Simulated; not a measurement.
# Ru(0001) / 3 × (3 Tc(0001), 3 Ru(0001)) / Ru(0001): do interface resistances add?, part 2 of 2

Aim: resistance against the number of bilayers, first Ru(0001) / 3 × (3 Tc(0001), 3 Ru(0001)) / Ru(0001).

unnamed code; plane-wave DFT, PBE, PAW files; ballistic transport by layer matching (Landauer), zero bias.

So far. Step 2 (With 3 films): The lead's potential steps by 19 meV from period to period, small in itself. The program estimates the junction's conductance to 5.3 % from the k-mesh, 0.2 % from the leads' distance from neutral and 28 % from their steps; more lead layers would test the latter.

### Step 3. With 4 films, bilayers 4

The stack now holds 4 films; the k-mesh follows the cell, and the energies span -0.27 to 0.27 eV.

System of this step: Ru(0001) / 4 × (3 Tc(0001), 3 Ru(0001)) / Ru(0001). The cell holds 30 atoms: 18 Ru and 12 Tc. Its edges and angles: a = 2.706 Å, b = 2.706 Å, c = 65.596 Å, α = 90.0°, β = 90.0°, γ = 120.0°. It derives from Ru and Tc. Regions: lead, 9 atoms (9 Ru); films, 21 atoms (12 Tc and 9 Ru). The structure is stacked along c, and the current runs across the ab planes.

File input.yaml:

```yaml
crystal:
  lattice:
    - [2.7058, 0.0, 0.0]
    - [-1.3529, 2.3432915376, 0.0]
    - [0.0, 0.0, 65.5963787265]
  atoms:
    - { symbol: Ru, position: [0.3333333333, 0.6666666667, 0.0163191173] }
    - { symbol: Ru, position: [0.6666666667, 0.3333333333, 0.048957352] }
    - { symbol: Ru, position: [0.3333333333, 0.6666666667, 0.0815955866] }
    - { symbol: Ru, position: [0.6666666667, 0.3333333333, 0.1142338212] }
    - { symbol: Tc, position: [0.3333333333, 0.6666666667, 0.1477409292] }
    - { symbol: Tc, position: [0.6666666667, 0.3333333333, 0.1821169106] }
    - { symbol: Tc, position: [0.3333333333, 0.6666666667, 0.216492892] }
    - { symbol: Ru, position: [0.6666666667, 0.3333333333, 0.25] }
    - { symbol: Ru, position: [0.3333333333, 0.6666666667, 0.2826382346] }
    - { symbol: Ru, position: [0.6666666667, 0.3333333333, 0.3152764693] }
    - { symbol: Tc, position: [0.3333333333, 0.6666666667, 0.3487835773] }
    - { symbol: Tc, position: [0.6666666667, 0.3333333333, 0.3831595587] }
    - { symbol: Tc, position: [0.3333333333, 0.6666666667, 0.41753554] }
    - { symbol: Ru, position: [0.6666666667, 0.3333333333, 0.451042648] }
    - { symbol: Ru, position: [0.3333333333, 0.6666666667, 0.4836808827] }
    - { symbol: Ru, position: [0.6666666667, 0.3333333333, 0.5163191173] }
    - { symbol: Tc, position: [0.3333333333, 0.6666666667, 0.5498262253] }
    - { symbol: Tc, position: [0.6666666667, 0.3333333333, 0.5842022067] }
    - { symbol: Tc, position: [0.3333333333, 0.6666666667, 0.6185781881] }
    - { symbol: Ru, position: [0.6666666667, 0.3333333333, 0.6520852961] }
    - { symbol: Ru, position: [0.3333333333, 0.6666666667, 0.6847235307] }
    - { symbol: Ru, position: [0.6666666667, 0.3333333333, 0.7173617654] }
    - { symbol: Tc, position: [0.3333333333, 0.6666666667, 0.7508688734] }
    - { symbol: Tc, position: [0.6666666667, 0.3333333333, 0.7852448548] }
    - { symbol: Tc, position: [0.3333333333, 0.6666666667, 0.8196208361] }
    - { symbol: Ru, position: [0.6666666667, 0.3333333333, 0.8531279441] }
    - { symbol: Ru, position: [0.3333333333, 0.6666666667, 0.8857661788] }
    - { symbol: Ru, position: [0.6666666667, 0.3333333333, 0.9184044134] }
    - { symbol: Ru, position: [0.3333333333, 0.6666666667, 0.951042648] }
    - { symbol: Ru, position: [0.6666666667, 0.3333333333, 0.9836808827] }
kpoints:
  mp_grid: { grid: [16, 16, 1] }
hamiltonian:
  xc: pbe
scf:
  occupations: { method: fermi_dirac, width: 0.1 }
output:
  transmission:
    leads: [[0, 2]]
    kmesh: [30, 30]
    e_range: [-0.27, 0.27]
    de: 0.036
  write_potential: true
  write_density: true
  volumetric_format: npy
```

The run is started by

```
dft run input.yaml --threads 4 --pin off --max-ram 8192MiB --backend cpu --events-out ev --progress --plain --runs-dir out
```

Numbers of over 12 decimals in the logs are rounded to 6 here.

What it wrote:

```text
[...]
Crystal: 30 atoms, lattice volume = 415.912 Å³
Basis set: ecut = 500 eV, 10391 PW (Γ)
Bands: 281, of which v1, the nominal top of the filled ones, is band 234 counted from 1 (233 counted from 0)
Symmetry: 12 space group operations
[...]
k-points: 30 of 256 (time reversal used)
[...]
--- Transmission ---
  basis      : 61 plane waves across, 132 finite elements along
  points     : 91, standing for a mesh of 30 x 30
[...]
filled         : 1.7 meV under the level at which it is neutral
    channels       : 1.375556e0 a spin
[...]
slowest decay  : 0.0781 /Å at (0.2667, 0.2000)
  junction   : crystal 0 to crystal 0, -0.70 to 60.62 Å
    transmission   : 8.719692e-1 a spin
[...]
resistance     : 3.4342e-4 Ω µm² beyond half of each lead's own
[key lines of the parts left out:]
SCF converged after 12 iterations
Free energy (F): -170593.632491 eV
Fermi energy:    23.071176 eV
```

Wall time 9.4 min (4 threads of Arm Neoverse V2, shared host); peak memory 5 GiB.

Numbers from this step:

```yaml
free_energy: -170593.6325 eV
energy_at_zero_smearing: -170593.1876 eV
fermi_energy: 23.07 eV
step_of_the_lead_s_potential: 19.1 meV
estimated_errors_of_the_lead_s_conductance: 0, 3.7, 0 % (band edges, k-mesh, distance from neutral)
lead_conductance_per_cell: 1.385 G₀
conductance_of_the_junction: 1.07e15 S/m²
junction_conductance_per_cell: 0.8759 G₀
estimated_errors_of_the_junction_s_conductance: 0.1, 1.2, 5.4, 128.6, 0 % (energy step, band edges, k-mesh, leads' steps, distance from neutral)
area_resistance_that_the_stack_adds_contact_term_taken_off_spin_by_spin: 0.3434 fΩ m²
```

Per spin. Transmission, zone mean against energy, zero at the Fermi level:

```
energy (eV)  transmission, zone mean
     -0.270                    0.854
     -0.234                    0.799
     -0.198                    0.807
     -0.162                    0.803
     -0.126                    0.794
     -0.090                    0.784
     -0.054                    0.871
     -0.018                    0.895
      0.018                    0.872
      0.054                    0.872
      0.090                    0.895
      0.126                    0.838
      0.162                    0.803
      0.198                    0.791
      0.234                    0.774
      0.270                    0.744
```

The conductance of the junction is 1.1e15 S/m², 3.6 % under the 1.1e15 S/m² of the last finished run, within the error estimates, leads' steps apart, of 5.3 and 5.4 %. The estimate from the leads' steps, 129 %, is larger still.

### Step 4. With 5 films, bilayers 5

The stack now holds 5 films; the k-mesh follows the cell, and the energies span -0.27 to 0.27 eV.

System of this step: Ru(0001) / 5 × (3 Tc(0001), 3 Ru(0001)) / Ru(0001). The cell holds 36 atoms: 21 Ru and 15 Tc. Cell: a = 2.706 Å, b = 2.706 Å, c = 78.784 Å, α = 90.0°, β = 90.0°, γ = 120.0°. It derives from Ru and Tc. Regions: lead, 9 atoms (9 Ru); films, 27 atoms (15 Tc and 12 Ru). The structure is stacked along c, and the current runs across the ab planes.

File input.yaml:

```yaml
crystal:
  lattice:
    - [2.7058, 0.0, 0.0]
    - [-1.3529, 2.3432915376, 0.0]
    - [0.0, 0.0, 78.7840484081]
  atoms:
    - { symbol: Ru, position: [0.3333333333, 0.6666666667, 0.0135874586] }
    - { symbol: Ru, position: [0.6666666667, 0.3333333333, 0.0407623759] }
    - { symbol: Ru, position: [0.3333333333, 0.6666666667, 0.0679372932] }
    - { symbol: Ru, position: [0.6666666667, 0.3333333333, 0.0951122105] }
    - { symbol: Tc, position: [0.3333333333, 0.6666666667, 0.1230105604] }
    - { symbol: Tc, position: [0.6666666667, 0.3333333333, 0.1516323429] }
    - { symbol: Tc, position: [0.3333333333, 0.6666666667, 0.1802541253] }
    - { symbol: Ru, position: [0.6666666667, 0.3333333333, 0.2081524752] }
    - { symbol: Ru, position: [0.3333333333, 0.6666666667, 0.2353273925] }
    - { symbol: Ru, position: [0.6666666667, 0.3333333333, 0.2625023098] }
    - { symbol: Tc, position: [0.3333333333, 0.6666666667, 0.2904006597] }
    - { symbol: Tc, position: [0.6666666667, 0.3333333333, 0.3190224421] }
    - { symbol: Tc, position: [0.3333333333, 0.6666666667, 0.3476442246] }
    - { symbol: Ru, position: [0.6666666667, 0.3333333333, 0.3755425744] }
    - { symbol: Ru, position: [0.3333333333, 0.6666666667, 0.4027174917] }
    - { symbol: Ru, position: [0.6666666667, 0.3333333333, 0.429892409] }
    - { symbol: Tc, position: [0.3333333333, 0.6666666667, 0.4577907589] }
    - { symbol: Tc, position: [0.6666666667, 0.3333333333, 0.4864125414] }
    - { symbol: Tc, position: [0.3333333333, 0.6666666667, 0.5150343238] }
    - { symbol: Ru, position: [0.6666666667, 0.3333333333, 0.5429326737] }
    - { symbol: Ru, position: [0.3333333333, 0.6666666667, 0.570107591] }
    - { symbol: Ru, position: [0.6666666667, 0.3333333333, 0.5972825083] }
    - { symbol: Tc, position: [0.3333333333, 0.6666666667, 0.6251808581] }
    - { symbol: Tc, position: [0.6666666667, 0.3333333333, 0.6538026406] }
    - { symbol: Tc, position: [0.3333333333, 0.6666666667, 0.682424423] }
    - { symbol: Ru, position: [0.6666666667, 0.3333333333, 0.7103227729] }
    - { symbol: Ru, position: [0.3333333333, 0.6666666667, 0.7374976902] }
    - { symbol: Ru, position: [0.6666666667, 0.3333333333, 0.7646726075] }
    - { symbol: Tc, position: [0.3333333333, 0.6666666667, 0.7925709574] }
    - { symbol: Tc, position: [0.6666666667, 0.3333333333, 0.8211927398] }
    - { symbol: Tc, position: [0.3333333333, 0.6666666667, 0.8498145223] }
    - { symbol: Ru, position: [0.6666666667, 0.3333333333, 0.8777128722] }
    - { symbol: Ru, position: [0.3333333333, 0.6666666667, 0.9048877895] }
    - { symbol: Ru, position: [0.6666666667, 0.3333333333, 0.9320627068] }
    - { symbol: Ru, position: [0.3333333333, 0.6666666667, 0.9592376241] }
    - { symbol: Ru, position: [0.6666666667, 0.3333333333, 0.9864125414] }
kpoints:
  mp_grid: { grid: [16, 16, 1] }
hamiltonian:
  xc: pbe
scf:
  occupations: { method: fermi_dirac, width: 0.1 }
output:
  transmission:
    leads: [[0, 2]]
    kmesh: [30, 30]
    e_range: [-0.27, 0.27]
    de: 0.036
  write_potential: true
  write_density: true
  volumetric_format: npy
```

What it wrote:

```text
[...]
Crystal: 36 atoms, lattice volume = 499.529 Å³
Basis set: ecut = 500 eV, 12467 PW (Γ)
Bands: 337, of which v1, the nominal top of the filled ones, is band 281 counted from 1 (280 counted from 0)
Symmetry: 12 space group operations
[...]
k-points: 30 of 256 (time reversal used)
[...]
--- Transmission ---
  basis      : 61 plane waves across, 160 finite elements along
  points     : 91, standing for a mesh of 30 x 30
[...]
filled         : 2.0 meV under the level at which it is neutral
    channels       : 1.375556e0 a spin
[...]
slowest decay  : 0.0780 /Å at (0.2667, 0.2000)
  junction   : crystal 0 to crystal 0, -0.70 to 73.80 Å
    transmission   : 8.628281e-1 a spin
[...]
resistance     : 3.5643e-4 Ω µm² beyond half of each lead's own
[key lines of the parts left out:]
SCF converged after 12 iterations
Free energy (F): -204423.986927 eV
Fermi energy:    23.051575 eV
```

The job ended after 14 min (4 threads; peak memory 6.7 GiB; 46 min of CPU time).

Numbers from this step:

- free energy: -204423.9869 eV
- energy at zero smearing: -204423.4500 eV
- Fermi energy: 23.05 eV
- step of the lead's potential: 19 meV
- estimated errors of the lead's conductance: 0, 3.7, 0.1 % (band edges, k-mesh, distance from neutral)
- conductance of the junction: 1.06e15 S/m²
- junction conductance per cell: 0.8637 G₀
- estimated errors of the junction's conductance: 0.1, 26.9, 5.2, 72, 0.1 % (energy step, band edges, k-mesh, leads' steps, distance from neutral)
- area resistance that the stack adds (contact term taken off, spin by spin): 0.3564 fΩ m²

Per spin. The transmission, zone mean by energy, zero at the Fermi level:

```
energy (eV)  transmission, zone mean
     -0.270                    0.790
     -0.234                    0.789
     -0.198                    0.811
     -0.162                    0.800
     -0.126                    0.758
     -0.090                    0.790
     -0.054                    0.834
     -0.018                    0.896
      0.018                    0.863
      0.054                    0.880
      0.090                    0.853
      0.126                    0.795
      0.162                    0.816
      0.198                    0.802
      0.234                    0.751
      0.270                    0.747
```

The conductance of the junction is 1.1e15 S/m², 1.4 % under the 1.1e15 S/m² of the last finished run, within the error estimates, leads' steps apart, of 5.4 and 27 %. The estimate from the leads' steps, 72 %, is larger still.

### Step 5. The ladder

Times are for 4 threads of Arm Neoverse V2, shared host. Results by setting:

```
no.  bilayers  area resistance that the stack adds (contact term taken off, spin by spin) (fΩ m²)  conductance of the junction (S/m²)     time  memory (GiB)
  1         3                                                                              0.3094                             1.11e15  9.5 min           3.3
  2         4                                                                              0.3434                             1.07e15  9.4 min           5.0
  3         5                                                                              0.3564                             1.06e15   14 min           6.7
```

### Step 6. With 4 films

A repeat with other settings, which the program refuses.

This step: plane-wave DFT, PBE, PAW files; ballistic transport by layer matching (Landauer), zero bias; changed: hamiltonian.pseudopotentials = {"kind": "nc"}, basis.ecutrho_ratio = 12.

System of this step: Ru(0001) / 4 × (3 Tc(0001), 3 Ru(0001)) / Ru(0001). The cell holds 30 atoms: 18 Ru and 12 Tc. Its edges and angles: a = 2.706 Å, b = 2.706 Å, c = 65.596 Å, α = 90.0°, β = 90.0°, γ = 120.0°. It derives from Ru and Tc. Regions: lead, 9 atoms (9 Ru); films, 21 atoms (12 Tc and 9 Ru). The structure is stacked along c, and the current runs across the ab planes.

File input.yaml:

```yaml
crystal:
  lattice:
    - [2.7058, 0.0, 0.0]
    - [-1.3529, 2.3432915376, 0.0]
    - [0.0, 0.0, 65.5963787265]
  atoms:
    - { symbol: Ru, position: [0.3333333333, 0.6666666667, 0.0163191173] }
    - { symbol: Ru, position: [0.6666666667, 0.3333333333, 0.048957352] }
    - { symbol: Ru, position: [0.3333333333, 0.6666666667, 0.0815955866] }
    - { symbol: Ru, position: [0.6666666667, 0.3333333333, 0.1142338212] }
    - { symbol: Tc, position: [0.3333333333, 0.6666666667, 0.1477409292] }
    - { symbol: Tc, position: [0.6666666667, 0.3333333333, 0.1821169106] }
    - { symbol: Tc, position: [0.3333333333, 0.6666666667, 0.216492892] }
    - { symbol: Ru, position: [0.6666666667, 0.3333333333, 0.25] }
    - { symbol: Ru, position: [0.3333333333, 0.6666666667, 0.2826382346] }
    - { symbol: Ru, position: [0.6666666667, 0.3333333333, 0.3152764693] }
    - { symbol: Tc, position: [0.3333333333, 0.6666666667, 0.3487835773] }
    - { symbol: Tc, position: [0.6666666667, 0.3333333333, 0.3831595587] }
    - { symbol: Tc, position: [0.3333333333, 0.6666666667, 0.41753554] }
    - { symbol: Ru, position: [0.6666666667, 0.3333333333, 0.451042648] }
    - { symbol: Ru, position: [0.3333333333, 0.6666666667, 0.4836808827] }
    - { symbol: Ru, position: [0.6666666667, 0.3333333333, 0.5163191173] }
    - { symbol: Tc, position: [0.3333333333, 0.6666666667, 0.5498262253] }
    - { symbol: Tc, position: [0.6666666667, 0.3333333333, 0.5842022067] }
    - { symbol: Tc, position: [0.3333333333, 0.6666666667, 0.6185781881] }
    - { symbol: Ru, position: [0.6666666667, 0.3333333333, 0.6520852961] }
    - { symbol: Ru, position: [0.3333333333, 0.6666666667, 0.6847235307] }
    - { symbol: Ru, position: [0.6666666667, 0.3333333333, 0.7173617654] }
    - { symbol: Tc, position: [0.3333333333, 0.6666666667, 0.7508688734] }
    - { symbol: Tc, position: [0.6666666667, 0.3333333333, 0.7852448548] }
    - { symbol: Tc, position: [0.3333333333, 0.6666666667, 0.8196208361] }
    - { symbol: Ru, position: [0.6666666667, 0.3333333333, 0.8531279441] }
    - { symbol: Ru, position: [0.3333333333, 0.6666666667, 0.8857661788] }
    - { symbol: Ru, position: [0.6666666667, 0.3333333333, 0.9184044134] }
    - { symbol: Ru, position: [0.3333333333, 0.6666666667, 0.951042648] }
    - { symbol: Ru, position: [0.6666666667, 0.3333333333, 0.9836808827] }
kpoints:
  mp_grid: { grid: [16, 16, 1] }
hamiltonian:
  xc: pbe
  pseudopotentials: { kind: nc }
scf:
  occupations: { method: fermi_dirac, width: 0.1 }
output:
  transmission:
    leads: [[0, 2]]
    kmesh: [30, 30]
    e_range: [-0.27, 0.27]
    de: 0.036
  write_potential: true
  write_density: true
  volumetric_format: npy
basis:
  ecutrho_ratio: 12
```

What it wrote:

```text
Engine: dft, aarch64-unknown-linux-gnu
Pseudopotentials: kind: nc
Pseudopotential: Ru, nc, valence charge 16, recommended cutoff 1142.878222 eV (normal), Ru.nc.paw
Pseudopotential: Tc, nc, valence charge 15, recommended cutoff 1142.878222 eV (normal), Tc.nc.paw
Functional definition: PBE
  parameter kappa = 0.804
  parameter beta = 0.066725
  exchange = pbe_x(kappa = kappa, mu = beta*pi^2/3)
  correlation = pbe_c(beta = beta)
name one with --spill-dir DIR, on a local disk that has 1.22 GiB free on top of a fifth of its size, which is kept free (a 1 TiB disk: 206.02 GiB free)
with nothing else changed it takes a maximum of at least 8.06 GiB, with nothing to spare, and 8.87 GiB leaves up to a tenth: --max-ram 8.87GiB where that set the maximum, else more of the term that did, and with no share typed, where 8.87 GiB is over 0.88 of the host's memory or its container's limit, a share of 0.88 or more that holds the maximum too (--max-ram-frac F), where one does; The budget is ten elevenths of [...]
```

Wall time 4.3 s (4 threads); peak memory 0.66 GiB.

The program refused the input before any cycle.

### Step 7. Outcome

| Property | Result |
| --- | --- |
| area resistance, 3 films | 0.309 fΩ m² |
| area resistance, 4 films | 0.343 fΩ m² |
| area resistance, 5 films | 0.356 fΩ m² |

In words: The stack adds 0.31 fΩ m² with 3 films and 0.36 fΩ m² with 5. From 4 films on no step exceeds the two runs' error estimates together, so further interfaces add little that these runs resolve. Atoms sit on ideal sites and aren't relaxed. The program's error estimates for the conductances, leads' steps apart, run from 5.3 to 27 %. The program's estimate of the error from the leads' steps alone runs to 129 %, although the steps are small; only longer leads would test it. Tc(0001) is compressed by 1.2 % in plane to fit Ru(0001), at its own atomic volume.

[Logs are printed without paths, hosts, clocks, repeated set-up lines and the standing remarks that a program may print on its own settings, such as how far it seeks lower states.]

[Hosts, paths, dates, database ids (printed as entryN), source tags and the programs' standing remarks are cut or masked in the printed files.]
